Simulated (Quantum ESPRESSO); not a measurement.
# InGaP2 (invented, CuAu-ordered zincblende type): band edges, effective masses and transport, part 5 of 8

Aim: where do the bands of InGaP2 (invented, CuAu-ordered zincblende type) have their extrema, how heavy are electrons and holes, and what Seebeck coefficient follows?

Quantum ESPRESSO 7.5; DFT PBE, scalar-relativistic, plane waves, GBRV ultrasoft pseudopotentials.

So far, gap on the ground-state mesh (eV): step 2 (a first look on a coarse mesh) 1.20; step 3 (relaxing the structure) 0.801. The relaxed cell has a = 4.032, c = 5.742 Å (conventional setting).

## Step 6: Bands along a path

Eigenvalues along a path through the zone show the dispersion between the points of the mesh.

A path through the symmetry points, for the eye.

bands.in

```
 &control
  verbosity = 'high'
    calculation='bands',
    prefix='x',
    outdir='./tmp',
    pseudo_dir='./pseudo',
 /
 &system
  nbnd = 31
    ibrav=0,
    nat=4,
    ntyp=3,
    ecutwfc=45.0,
    ecutrho=270.0,
    occupations='fixed',
 /
 &electrons
  diago_full_acc = .true.
  diago_thr_init = 1.0d-9
    conv_thr=1.0d-12,
    mixing_beta=0.7,
    electron_maxstep=100,
 /
ATOMIC_SPECIES
 Ga     69.7230  Ga.upf
 In    114.8180  In.upf
 P      30.9738  P.upf
CELL_PARAMETERS angstrom
     4.032183604    0.000000000    0.000000000
     0.000000000    4.032183604    0.000000000
     0.000000000    0.000000000    5.741520755
ATOMIC_POSITIONS crystal
 Ga     0.000000000   0.000000000   0.000000000
 In     0.500000000   0.500000000   0.500000000
 P      0.000000000   0.500000000   0.229195085
 P      0.500000000   0.000000000   0.770804915
K_POINTS crystal
 75
   0.000000000  0.000000000  0.000000000 1
   0.000000000  0.062500000  0.000000000 1
   0.000000000  0.125000000  0.000000000 1
   0.000000000  0.187500000  0.000000000 1
   0.000000000  0.250000000  0.000000000 1
   0.000000000  0.312500000  0.000000000 1
   0.000000000  0.375000000  0.000000000 1
   0.000000000  0.437500000  0.000000000 1
      [... 67 more points cut here ...]
```

Run with:

```console
> OMP_NUM_THREADS=1 mpirun -n 4 pw.x -nk 4 -in bands.in > bands.out
```

Output:

```text
[banner, memory and clock lines left out]
Program PWSCF v.7.5

     Atomic positions and unit cell read from directory:
     ./tmp/x.save/

     Message from routine setup:
     using ibrav=0 with symmetry is DISCOURAGED, use correct ibrav instead

     G-vector sticks info

     bravais-lattice index     =            0
     lattice parameter (alat)  =       7.6197  a.u.
     unit-cell volume          =     629.9472 (a.u.)^3
     number of atoms/cell      =            4
     number of atomic types    =            3
     number of electrons       =        42.00
     number of Kohn-Sham states=           31
     kinetic-energy cutoff     =      45.0000  Ry
     charge density cutoff     =     270.0000  Ry
     Exchange-correlation=  SLA  PW   PBX  PBC
                           (   1   4   3   4   0   0   0)

     celldm(1)=   7.619723  celldm(2)=   0.000000  celldm(3)=   0.000000
     celldm(4)=   0.000000  celldm(5)=   0.000000  celldm(6)=   0.000000

     crystal axes: (cart. coord. in units of alat)
               a(1) = (   1.000000   0.000000   0.000000 )
               a(2) = (   0.000000   1.000000   0.000000 )
               a(3) = (   0.000000   0.000000   1.423923 )

     reciprocal axes: (cart. coord. in units 2 pi/alat)
               b(1) = (  1.000000  0.000000  0.000000 )
               b(2) = (  0.000000  1.000000  0.000000 )
               b(3) = (  0.000000  0.000000  0.702285 )

     PseudoPot. # 1 for Ga read from file:
     ./pseudo/Ga.upf
     Pseudo is Ultrasoft + core correction, Zval = 19.0
     Using radial grid of  871 points,  6 beta functions with:
                l(1) =   0
                l(2) =   0
                l(3) =   1
                l(4) =   1
                l(5) =   2
                l(6) =   2
     Q(r) pseudized with  8 coefficients,  rinner =    1.250   1.250   1.250
                                                       1.250   1.250

     PseudoPot. # 2 for In read from file:
     ./pseudo/In.upf
     Pseudo is Ultrasoft + core correction, Zval = 13.0
     Using radial grid of  889 points,  6 beta functions with:
                l(1) =   0
                l(2) =   0
                l(3) =   1
                l(4) =   1
                l(5) =   2
                l(6) =   2
     Q(r) pseudized with  6 coefficients,  rinner =    1.400   1.400   1.400
                                                       1.400   1.400

     PseudoPot. # 3 for P  read from file:
     ./pseudo/P.upf
     Pseudo is Ultrasoft + core correction, Zval =  5.0
     Using radial grid of  903 points,  6 beta functions with:
                l(1) =   0
                l(2) =   0
                l(3) =   1
                l(4) =   1
                l(5) =   2
                l(6) =   2
     Q(r) pseudized with  8 coefficients,  rinner =    1.300   1.300   1.300
                                                       1.300   1.300

     atomic species   valence    mass     pseudopotential
     Ga               19.00    69.72300     Ga( 1.00)
     In               13.00   114.81800     In( 1.00)
     P                 5.00    30.97380     P ( 1.00)

      8 Sym. Ops. (no inversion) found

   Cartesian axes

     site n.     atom                  positions (alat units)
         1        Ga     tau(   1) = (   0.0000000   0.0000000   0.0000000  )
         2        In     tau(   2) = (   0.5000000   0.5000000   0.7119617  )
         3        P      tau(   3) = (   0.0000000   0.5000000   0.3263563  )
         4        P      tau(   4) = (   0.5000000   0.0000000   1.0975672  )

   Crystallographic axes

     site n.     atom                  positions (cryst. coord.)
         1        Ga     tau(   1) = (  0.0000000  0.0000000  0.0000000  )
         2        In     tau(   2) = (  0.5000000  0.5000000  0.5000000  )
         3        P      tau(   3) = (  0.0000000  0.5000000  0.2291951  )
         4        P      tau(   4) = (  0.5000000  0.0000000  0.7708049  )

     number of k points=    75
                       cart. coord. in units 2pi/alat
        k(    1) = (   0.0000000   0.0000000   0.0000000), wk =   0.0266667
        k(    2) = (   0.0000000   0.0625000   0.0000000), wk =   0.0266667
        k(    3) = (   0.0000000   0.1250000   0.0000000), wk =   0.0266667
        k(    4) = (   0.0000000   0.1875000   0.0000000), wk =   0.0266667
        k(    5) = (   0.0000000   0.2500000   0.0000000), wk =   0.0266667
        k(    6) = (   0.0000000   0.3125000   0.0000000), wk =   0.0266667
        [...]

                       cryst. coord.
        k(    1) = (   0.0000000   0.0000000   0.0000000), wk =   0.0266667
        k(    2) = (   0.0000000   0.0625000   0.0000000), wk =   0.0266667
        k(    3) = (   0.0000000   0.1250000   0.0000000), wk =   0.0266667
        k(    4) = (   0.0000000   0.1875000   0.0000000), wk =   0.0266667
        k(    5) = (   0.0000000   0.2500000   0.0000000), wk =   0.0266667
        k(    6) = (   0.0000000   0.3125000   0.0000000), wk =   0.0266667
        [...]

     Dense  grid:    47117 G-vectors     FFT dimensions: (  40,  40,  60)

     Smooth grid:    25699 G-vectors     FFT dimensions: (  36,  36,  48)

     Dynamical RAM for                 wfc:       1.52 MB

     Dynamical RAM for     wfc (w. buffer):       1.52 MB

     Dynamical RAM for           str. fact:       2.16 MB

     Dynamical RAM for           local pot:       0.00 MB

     Dynamical RAM for          nlocal pot:       3.53 MB

     Dynamical RAM for                qrad:       3.96 MB

     Dynamical RAM for          rho,v,vnew:       4.35 MB

     Dynamical RAM for           G-vectors:       2.89 MB

     Dynamical RAM for          h,s,v(r/c):       0.18 MB

     Dynamical RAM for          <psi|beta>:       0.03 MB

     Dynamical RAM for                 psi:       3.04 MB

     Dynamical RAM for                hpsi:       3.04 MB

     Dynamical RAM for                spsi:       3.04 MB

     Dynamical RAM for      wfcinit/wfcrot:       3.06 MB

     Dynamical RAM for           addusdens:      34.33 MB

     The potential is recalculated from file :
     ./tmp/x.save/charge-density

     Starting wfcs are   29 randomized atomic wfcs +    2 random wfcs

     Band Structure Calculation
     Davidson diagonalization with overlap

     Computing kpt #:     1  of    19 on this pool

     Computing kpt #:     2  of    19 on this pool

     Computing kpt #:     3  of    19 on this pool

     Computing kpt #:     4  of    19 on this pool

     Computing kpt #:     5  of    19 on this pool

     Computing kpt #:     6  of    19 on this pool

     Computing kpt #:     7  of    19 on this pool

     Computing kpt #:     8  of    19 on this pool

     Computing kpt #:     9  of    19 on this pool

     Computing kpt #:    10  of    19 on this pool

     Computing kpt #:    11  of    19 on this pool

     Computing kpt #:    12  of    19 on this pool

     Computing kpt #:    13  of    19 on this pool

     Computing kpt #:    14  of    19 on this pool

     Computing kpt #:    15  of    19 on this pool

     Computing kpt #:    16  of    19 on this pool

     Computing kpt #:    17  of    19 on this pool

     Computing kpt #:    18  of    19 on this pool

     Computing kpt #:    19  of    19 on this pool

     ethr =  1.00E-09,  avg # of iterations = 41.0

     End of band structure calculation

          k = 0.0000 0.0000 0.0000 (  3243 PWs)   bands (ev):

   -87.1083 -87.0907 -87.0907  -7.5767  -7.4989  -7.4989  -7.4594  -7.4216
    -7.2379  -7.0892  -7.0892  -7.0210  -6.9945  -4.8215  -2.2783   0.8503
     4.5284   4.5284   6.8529   7.0243   7.0243   7.8254   8.8196   9.0976
    10.9934  10.9934  11.0240  15.3710  16.1838  16.4705  16.7065

          k = 0.0000 0.0625 0.0000 (  3223 PWs)   bands (ev):

   -87.1083 -87.0906 -87.0905  -7.5756  -7.5003  -7.4988  -7.4589  -7.4220
    -7.2356  -7.0925  -7.0891  -7.0201  -6.9953  -4.7906  -2.2728   0.8616
     4.3829   4.5532   6.5892   6.7989   7.0111   8.1722   8.9026   9.2543
    10.9768  11.0219  11.1447  15.5108  16.0489  16.1362  16.5971

          k = 0.0000 0.1250 0.0000 (  3205 PWs)   bands (ev):

   -87.1082 -87.0905 -87.0904  -7.5727  -7.5043  -7.4983  -7.4574  -7.4229
    -7.2296  -7.1022  -7.0888  -7.0173  -6.9978  -4.6988  -2.2622   0.8938
     4.0480   4.6265   5.8748   6.6053   6.9701   8.5747   9.1163   9.7535
    10.9773  11.1066  11.4642  15.5455  15.6016  16.0596  16.1639

          k = 0.0000 0.1875 0.0000 (  3200 PWs)   bands (ev):

   -87.1082 -87.0904 -87.0904  -7.5685  -7.5101  -7.4976  -7.4551  -7.4244
    -7.2212  -7.1159  -7.0887  -7.0131  -7.0018  -4.5486  -2.2629   0.9439
     3.6942   4.7454   5.1298   6.2686   6.8977   8.7848   9.4421  10.4969
    11.0609  11.2449  11.8795  15.0802  15.1956  15.6351  16.0555

     [... levels at further points cut ...]
          k = 0.5000 0.5000 0.3511 (  3232 PWs)   bands (ev):

   -87.1081 -87.0908 -87.0908  -7.5553  -7.5553  -7.4698  -7.4424  -7.4387
    -7.1900  -7.1900  -7.0512  -7.0363  -6.9747  -2.1984  -2.1984   0.4569
     1.6374   3.8054   3.9076   3.9610   3.9610  11.3615  11.4639  11.4639
    11.4686  12.5999  12.5999  13.0809  13.1594  17.1268  18.0745

     XML data file, pseudopotentials, collected wavefunctions
```

Run time: 32 s. Hardware: 4 MPI ranks of Arm Neoverse V1, shared host; peak memory 0.09 GiB.

The electronic bands at the labelled points (eV, zero at the Fermi or highest occupied level of the dense run; v1 is the highest filled band, c1 the lowest empty one):

```
    point     v4     v3     v2     v1    c1    c2    c3    c4
        Γ  -2.50  -0.17   0.00   0.00  0.80  1.79  2.07  3.97
  halfway  -2.62  -2.12  -1.19  -0.23  1.92  2.74  4.05  4.41
        X  -3.17  -2.90  -1.44  -0.81  2.41  3.52  4.88  5.20
  halfway  -2.85  -2.66  -2.50  -1.96  2.61  2.98  3.12  3.54
        M  -2.62  -2.44  -2.44  -2.25  1.71  1.71  1.83  2.20
  halfway  -3.13  -3.05  -1.53  -1.44  2.31  3.19  4.35  4.41
        Γ  -2.50  -0.17   0.00   0.00  0.80  1.79  2.07  3.97
  halfway  -2.27  -1.69  -0.52  -0.52  1.78  1.98  2.79  3.49
        Z  -1.87  -1.87  -1.17  -1.17  2.11  2.21  3.27  3.61
  halfway  -1.66  -1.61  -1.48  -0.95  2.10  2.76  4.16  4.31
        R  -1.40  -1.07  -1.04  -0.71  1.14  1.65  4.36  4.71
  halfway  -3.11  -2.64  -1.74  -1.73  3.02  3.21  4.12  4.24
        A  -3.22  -3.12  -3.06  -3.06  4.34  4.44  4.44  4.44
  halfway  -3.02  -2.96  -1.27  -0.94  2.92  2.92  5.02  5.24
        Z  -1.87  -1.87  -1.17  -1.17  2.11  2.21  3.27  3.61
jump to X  -3.17  -2.90  -1.44  -0.81  2.41  3.52  4.88  5.20
  halfway  -2.09  -2.04  -1.42  -0.76  1.95  2.67  4.36  4.76
        R  -1.40  -1.07  -1.04  -0.71  1.14  1.65  4.36  4.71
jump to M  -2.62  -2.44  -2.44  -2.25  1.71  1.71  1.83  2.20
  halfway  -2.88  -2.78  -2.78  -2.77  2.69  2.69  2.87  3.01
        A  -3.22  -3.12  -3.06  -3.06  4.34  4.44  4.44  4.44
```

The path shows a direct gap of 0.80 eV (valence top at Γ, conduction bottom at Γ).

[end of part 5 of 8]

[Launcher and loader lines and one remark on files are left out of these logs.]

[Logs are printed without paths, hosts, clocks, repeated set-up lines and the standing remarks that a program may print on its own settings, such as how far it seeks lower states.]

[Hosts, paths, dates, database ids (printed as entryN), source tags and the programs' standing remarks are cut or masked in the printed files.]
